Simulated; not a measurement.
# The I–V curve of a HfB2/Li2O/ZrB2 junction, part 2 of 4

What current flows through HfB2/Li2O/ZrB2, and is the curve linear and symmetric? The lower electrode is HfB2 AlB2(0001), the upper one ZrB2 AlB2(0001); the barrier is Li2O fluorite(111) (whole trilayers). In the first transport cell, after relaxation, the nearest pair of electrode and barrier is Hf–Li at 3.40 Å, at a slant, at the lower face and B–Li at 2.59 Å, along the normal, at the upper one. All share a net of side 3.274 Å, which strains the lower electrode by +3.9 %, the upper one by +3.0 % and the barrier by +0.0 %, against typed lattice constants near PBE's. The first steps treat the bulk electrodes alone.

PBE DFT, plane waves, PAW files (the session's first sound run).

So far: The starting structure; The strained electrode, electrode HfB2 AlB2(0001); The strained electrode, electrode ZrB2 AlB2(0001).

## (4) Relaxing the interfaces

System of this step: HfB2/Li2O/ZrB2. The cell holds 21 atoms: 8 B, 2 Hf, 6 Li, 3 O and 2 Zr. Its edges and angles: a = 3.274 Å, b = 3.274 Å, c = 37.590 Å, α = 90.0°, β = 90.0°, γ = 120.0°. Vacuum lies along c.

Tunnelling depends exponentially on distance, so the interfaces are relaxed first. A short slab in vacuum serves: only the barrier and the layers next to it are taken over, and later cells can add or drop layers in the barrier's middle. The dipole correction removes the field that unlike faces would set up across the vacuum.

Contents of input.yaml:

```yaml
crystal:
  lattice:
    - [3.274, 0.0, 0.0]
    - [-1.637, 2.835367172, 0.0]
    - [0.0, 0.0, 37.5899985993]
  atoms:
    - { symbol: B, position: [0.33333333, 0.66666667, 0.2128225671] }
    - { symbol: B, position: [0.66666667, 0.33333333, 0.2128225671] }
    - { symbol: Hf, position: [0.0, 0.0, 0.2579653077] }
    - { symbol: B, position: [0.33333333, 0.66666667, 0.3031080483] }
    - { symbol: B, position: [0.66666667, 0.33333333, 0.3031080483] }
    - { symbol: Hf, position: [0.0, 0.0, 0.3482507889] }
    - { symbol: Li, position: [0.33333333, 0.66666667, 0.4129420159] }
    - { symbol: O, position: [0.66666667, 0.33333333, 0.4307198638] }
    - { symbol: Li, position: [0.0, 0.0, 0.4484977116] }
    - { symbol: Li, position: [0.66666667, 0.33333333, 0.4840534074] }
    - { symbol: O, position: [0.0, 0.0, 0.5018312552] }
    - { symbol: Li, position: [0.33333333, 0.66666667, 0.5196091031] }
    - { symbol: Li, position: [0.0, 0.0, 0.5551647988] }
    - { symbol: O, position: [0.33333333, 0.66666667, 0.5729426467] }
    - { symbol: Li, position: [0.66666667, 0.33333333, 0.5907204945] }
    - { symbol: B, position: [0.66666667, 0.33333333, 0.6484486159] }
    - { symbol: B, position: [0.0, 0.0, 0.6484486159] }
    - { symbol: Zr, position: [0.33333333, 0.66666667, 0.6946915549] }
    - { symbol: B, position: [0.66666667, 0.33333333, 0.7409344939] }
    - { symbol: B, position: [0.0, 0.0, 0.7409344939] }
    - { symbol: Zr, position: [0.33333333, 0.66666667, 0.7871774329] }
kpoints:
  mp_grid: { grid: [8, 8, 1] }
scf:
  occupations: { method: fermi_dirac, width: 0.1 }
  max_iter: 150
hamiltonian:
  xc: pbe
efield:
  axis: 3
  dipole_correction: true
relax:
  f_tol: 0.04
  max_steps: 60
output:
  forces: true
```

Started as:

```
dft run input.yaml --threads 4 --pin off --max-ram 16384MiB --backend cpu --events-out ev --progress --plain --runs-dir out
```

Numbers of over 12 decimals in the logs are rounded to 6 here.

What it wrote:

```text
[...]
Crystal: 21 atoms, lattice volume = 348.948 Å³
Basis set: ecut = 420 eV, 6929 PW (Γ), exchange–correlation on 48×48×512 points (8 copies of the dense FFT grid, shifted against one another)
Bands: 89, of which v1, the nominal top of the filled ones, is band 68 counted from 1 (67 counted from 0)
Symmetry: 6 space group operations
[...]
k-points: 10 of 64 (time reversal used)
[...]
SCF iter   1: F=—  HF=-43999.791883 eV  |F-HF|=—  |Δ(HF+E_count)|=         —  Δρ=7.55e-3  dr2=1.54e1  ethr=1.77e-3  p=0.054 e·Å  D=2.78e-2 V/Å  ΔV_dip=-1.04 eV  dr2_dipole=8.93e0  V_vac-E_F(+/−)=5.10/6.14 eV  ⟨swp⟩=7.5  Hψ=3781  notcnv=0  defer=30
efield: sawtooth ramp at fractional position 0.9500 (placed from the atoms, in the widest stretch of the axis that holds none; the zero of the levels goes with the place), width 0.1000; the density the first Hamiltonian is built on has a dipole p = 0.054 e·Å; the dipole correction subtracts the counter field D = 2.78e-2 V/Å, which shifts the + side's vacuum level by -1.04 eV against the − side's; the planar-averaged density in the ramp window peaks in size at 1.4e-4 e/Å³
[...]
SCF iter   2: F=—  HF=-43999.671979 eV  |F-HF|=—  |Δ(HF+E_count)|=   1.20e-1  Δρ=4.99e-3  dr2=5.74e0  ethr=1.77e-3  p=0.080 e·Å  D=4.12e-2 V/Å  ΔV_dip=-1.55 eV  dr2_dipole=2.75e0  V_vac-E_F(+/−)=4.56/6.11 eV  ⟨swp⟩=2.2  Hψ=1129  notcnv=0  defer=59
[...]
SCF iter   8: F=-43999.641119 eV  HF=-43999.641125 eV  |F-HF|=6.17e-6  |Δ(HF+E_count)|=   3.35e-7  Δρ=1.69e-5  dr2=4.07e-6  ethr=2.94e-8  p=0.089 e·Å  D=4.60e-2 V/Å  ΔV_dip=-1.73 eV  dr2_dipole=2.73e-6  V_vac-E_F(+/−)=4.38/6.11 eV  ⟨swp⟩=4.8  Hψ=3051  notcnv=0
WARN: efield: at this solve's end the planar-averaged density reaches 2.05e-5 e/Å³ inside the ramp window [0.9234, 0.0766] (bound 1e-5 e/Å³); the window's nearer edge stands 5.12 Å from this solve's nearest atom along the axis. Its work functions, free energy, forces, stress, dipole, levels and responses can be off, and this figure does not tell by how much. A short vacuum, a low `basis.ecutwfc` or `basis.ecutrho_ratio` and negative occupations (`scf.occupations.method`) can put density there. See the manual's quickstart, § The vacuum guard
SCF 1 converged in 8 iterations: F = -43999.641119 eV  dr2 = 4.07e-6
[...]
relax step   1: F+E_penalty+E_count = -43999.64111932 eV  Δ(F+E_penalty+E_count) = +0.000e0 eV  max|allowed force component| = 1.479e0 eV/Å  Δτ_max = 0.0000 Å  (8 SCF iters, dr2 threshold 4.00e-5 eV, accepted)
[...]
SCF iter   1: F=—  HF=-44000.226845 eV  |F-HF|=—  |Δ(HF+E_count)|=         —  Δρ=1.13e-2  dr2=4.31e0  ethr=3.10e-3  p=0.089 e·Å  D=4.60e-2 V/Å  ΔV_dip=-1.73 eV  dr2_dipole=2.02e0  V_vac-E_F(+/−)=4.34/6.07 eV  ⟨swp⟩=4.2  Hψ=2289  notcnv=0  defer=42
efield: sawtooth ramp at fractional position 0.9500 (handed on by an earlier solve), width 0.1000; the density the first Hamiltonian is built on has a dipole p = 0.089 e·Å; the dipole correction subtracts the counter field D = 4.60e-2 V/Å, which shifts the + side's vacuum level by -1.73 eV against the − side's; the planar-averaged density in the ramp window peaks in size at 1.8e-5 e/Å³
[...]
SCF iter   2: F=—  HF=-44000.012666 eV  |F-HF|=—  |Δ(HF+E_count)|=   2.14e-1  Δρ=5.33e-3  dr2=4.01e-1  ethr=3.10e-3  p=0.081 e·Å  D=4.18e-2 V/Å  ΔV_dip=-1.57 eV  dr2_dipole=3.11e-2  V_vac-E_F(+/−)=4.29/5.86 eV  ⟨swp⟩=2.0  Hψ=1329  notcnv=0  defer=68
[...]
SCF iter   7: F=-43999.972305 eV  HF=-43999.972322 eV  |F-HF|=1.71e-5  |Δ(HF+E_count)|=   2.53e-5  Δρ=3.78e-5  dr2=1.43e-5  ethr=7.35e-8  p=0.070 e·Å  D=3.64e-2 V/Å  ΔV_dip=-1.37 eV  dr2_dipole=4.37e-6  V_vac-E_F(+/−)=4.42/5.79 eV  ⟨swp⟩=3.9  Hψ=3471  notcnv=0
[...]
SCF 2 converged in 7 iterations: F = -43999.972305 eV  dr2 = 1.43e-5
[...]
relax step   2: F+E_penalty+E_count = -43999.97230506 eV  Δ(F+E_penalty+E_count) = -3.312e-1 eV  max|allowed force component| = 5.007e-1 eV/Å  Δτ_max = 0.1974 Å  (7 SCF iters, dr2 threshold 1.00e-4 eV, accepted)
SCF iter   1: F=—  HF=-44000.361854 eV  |F-HF|=—  |Δ(HF+E_count)|=         —  Δρ=1.31e-2  dr2=1.36e1  ethr=3.10e-3  p=0.070 e·Å  D=3.64e-2 V/Å  ΔV_dip=-1.37 eV  dr2_dipole=3.15e0  V_vac-E_F(+/−)=4.43/5.79 eV  ⟨swp⟩=4.5  Hψ=2385  notcnv=0  defer=37
[...]
SCF iter   8: F=-44000.077103 eV  HF=-44000.077116 eV  |F-HF|=1.35e-5  |Δ(HF+E_count)|=   1.12e-6  Δρ=2.11e-5  dr2=8.64e-6  ethr=1.15e-8  p=0.075 e·Å  D=3.88e-2 V/Å  ΔV_dip=-1.46 eV  dr2_dipole=7.10e-6  V_vac-E_F(+/−)=4.40/5.85 eV  ⟨swp⟩=5.5  Hψ=3265  notcnv=0
[...]
SCF 3 converged in 8 iterations: F = -44000.077103 eV  dr2 = 8.64e-6
relax step   3: F+E_penalty+E_count = -44000.07710276 eV  Δ(F+E_penalty+E_count) = -1.048e-1 eV  max|allowed force component| = 2.491e-1 eV/Å  Δτ_max = 0.1933 Å  (8 SCF iters, dr2 threshold 1.57e-5 eV, accepted)
[...]
relax step   4: F+E_penalty+E_count = -44000.11906934 eV  Δ(F+E_penalty+E_count) = -4.197e-2 eV  max|allowed force component| = 1.126e-1 eV/Å  Δτ_max = 0.1802 Å  (9 SCF iters, dr2 threshold 7.11e-6 eV, accepted)
[...]
relax step   5: F+E_penalty+E_count = -44000.11855485 eV  Δ(F+E_penalty+E_count) = +5.145e-4 eV  max|allowed force component| = 1.889e-1 eV/Å  Δτ_max = 0.1140 Å  (9 SCF iters, dr2 threshold 2.59e-6 eV, rejected (line search))
[...]
relax step   6: F+E_penalty+E_count = -44000.12709519 eV  Δ(F+E_penalty+E_count) = -8.026e-3 eV  max|allowed force component| = 2.829e-2 eV/Å  Δτ_max = 0.0551 Å  (10 SCF iters, accepted)
[...]
SCF iter  10: F=-44000.129354 eV  HF=-44000.129354 eV  |F-HF|=1.26e-8  |Δ(HF+E_count)|=   2.70e-8  Δρ=1.99e-6  dr2=2.22e-8  ethr=7.35e-11  p=0.077 e·Å  D=3.99e-2 V/Å  ΔV_dip=-1.50 eV  dr2_dipole=7.89e-9  V_vac-E_F(+/−)=4.38/5.88 eV  ⟨swp⟩=5.8  Hψ=3179  notcnv=0
[...]
SCF 7 converged in 10 iterations: F = -44000.129354 eV  dr2 = 2.22e-8
relax step   7: F+E_penalty+E_count = -44000.12935357 eV  Δ(F+E_penalty+E_count) = -2.258e-3 eV  max|allowed force component| = 1.647e-2 eV/Å  Δτ_max = 0.0605 Å  (10 SCF iters, accepted)
SCF converged after 10 iterations
Free energy (F): -44000.129354 eV
[...]
Internal energy: -43999.833946 eV  (E = F + TS)
E sigma→0 (E₀):  -43999.981650 eV
Entropy (-TS):   -0.295408 eV (-14.067 meV/atom)
Fermi energy:    4.781154 eV
Dipole field:    D = 0.039836 V/Å  (p = 0.076820 e·Å, saw-weighted, corrected)
Work function:   Φ+ = 4.3803 eV   Φ− = 5.8786 eV
Levels:          The Fermi level and band energies are counted from a zero that moves with the ramp; work functions are not
Vacuum region:   at the solve's end the planar-averaged density reaches 4.97e-5 e/Å³ inside the ramp window [0.9234, 0.0766] (bound 1e-5 e/Å³)
[...]
--- Forces (eV/Å), atoms counted from 1 ---
  atom   1  B     -0.00000000    -0.00000000    -0.00034221
  atom   2  B      0.00000000     0.00000000    -0.00136571
  atom   3  Hf    -0.00000000    -0.00000000    -0.01646958
  atom   4  B     -0.00000000    -0.00000000     0.00599261
  atom   5  B      0.00000000     0.00000000     0.00507465
  atom   6  Hf     0.00000000     0.00000000    -0.00099117
  atom   7  Li    -0.00000000    -0.00000000    -0.00828027
  atom   8  O     -0.00000000    -0.00000000     0.00870856
  atom   9  Li     0.00000000     0.00000000    -0.00202156
  atom  10  Li    -0.00000000    -0.00000000    -0.00981976
  atom  11  O     -0.00000000    -0.00000000     0.01553768
  atom  12  Li     0.00000000     0.00000000     0.00247519
  atom  13  Li    -0.00000000    -0.00000000     0.00218733
  atom  14  O     -0.00000000    -0.00000000    -0.00770444
  atom  15  Li     0.00000000     0.00000000    -0.00005153
  atom  16  B     -0.00000000    -0.00000000     0.01361318
  atom  17  B      0.00000000     0.00000000     0.00485832
  atom  18  Zr     0.00000000     0.00000000     0.00323365
  atom  19  B     -0.00000000    -0.00000000    -0.00106971
  atom  20  B      0.00000000     0.00000000     0.00198305
  atom  21  Zr    -0.00000000     0.00000000    -0.01561510
  max |Σ_I F_I| component: 6.68e-5 eV/Å
--- Relaxed structure (7 steps of the walk, 6 accepted, 0 SCFs on fresh bases) ---
  F+E_penalty+E_count = -44000.12935357 eV   max|allowed force component| = 1.647e-2 eV/Å
  atoms:
    - { symbol: B, position: [0.333333, 0.666667, 0.203882] }
    - { symbol: B, position: [0.666667, 0.333333, 0.203976] }
    - { symbol: Hf, position: [-1.0569855621287013e-17, 0, 0.245527] }
    - { symbol: B, position: [0.333333, 0.666667, 0.292530] }
    - { symbol: B, position: [0.666667, 0.333333, 0.292871] }
    - { symbol: Hf, position: [-9.615628867182341e-18, 0, 0.336936] }
    - { symbol: Li, position: [0.333333, 0.666667, 0.412044] }
    - { symbol: O, position: [0.666667, 0.333333, 0.428585] }
    - { symbol: Li, position: [-8.48798807231456e-19, 0, 0.447499] }
    - { symbol: Li, position: [0.666667, 0.333333, 0.484233] }
    - { symbol: O, position: [-1.9010387870986886e-18, 0, 0.499594] }
    - { symbol: Li, position: [0.333333, 0.666667, 0.519319] }
    - { symbol: Li, position: [6.220975077982343e-19, 0, 0.555897] }
    - { symbol: O, position: [0.333333, 0.666667, 0.570948] }
    - { symbol: Li, position: [0.666667, 0.333333, 0.592995] }
    - { symbol: B, position: [0.666667, 0.333333, 0.661839] }
    - { symbol: B, position: [1.0847109604280408e-17, 0, 0.661213] }
    - { symbol: Zr, position: [0.333333, 0.666667, 0.704605] }
    - { symbol: B, position: [0.666667, 0.333333, 0.752220] }
    - { symbol: B, position: [9.47643035661265e-18, 0, 0.752086] }
    - { symbol: Zr, position: [0.333333, 0.666667, 0.796397] }
```

The job ended after 61 s (4 threads of Arm Neoverse V1, shared host; peak memory 1.1 GiB).

Relaxation path:

```csv
step,energy less that of the first step (eV),largest force component (eV/Å)
1,0.0000,1.4788
2,-0.3312,0.5007
3,-0.4360,0.2491
4,-0.4780,0.1126
5,-0.4774,0.1889
6,-0.4860,0.0283
7,-0.4882,0.0165
```

Relaxation step 5 was tried and not accepted.

Forces are held to the 6 operations that the run works with; a distortion that breaks them can't arise in this run.

The atoms that moved most (Å):

```csv
atom,dx,dy,dz,length
B16,0.000,0.000,0.503,0.503
B17,0.000,0.000,0.480,0.480
Hf3,0.000,0.000,-0.468,0.468
Hf6,0.000,0.000,-0.425,0.425
B19,0.000,0.000,0.424,0.424
B20,0.000,0.000,0.419,0.419
B4,0.000,0.000,-0.398,0.398
B5,0.000,0.000,-0.385,0.385
```

Numbers from this step:

```
free energy  : -44000.1294 eV
Fermi energy : 4.781 eV
```

The largest force component on a free atom ends at 0.016 eV/Å. At one or more of this run's solves the program warned of density in the dipole ramp over its bound, where dipole, forces and levels can be off.

[end of part 2 of 4]

[Logs are printed without paths, hosts, clocks, repeated set-up lines and the standing remarks that a program may print on its own settings, such as how far it seeks lower states.]

[Hosts, paths, dates, database ids (printed as entryN), source tags and the programs' standing remarks are cut or masked in the printed files.]
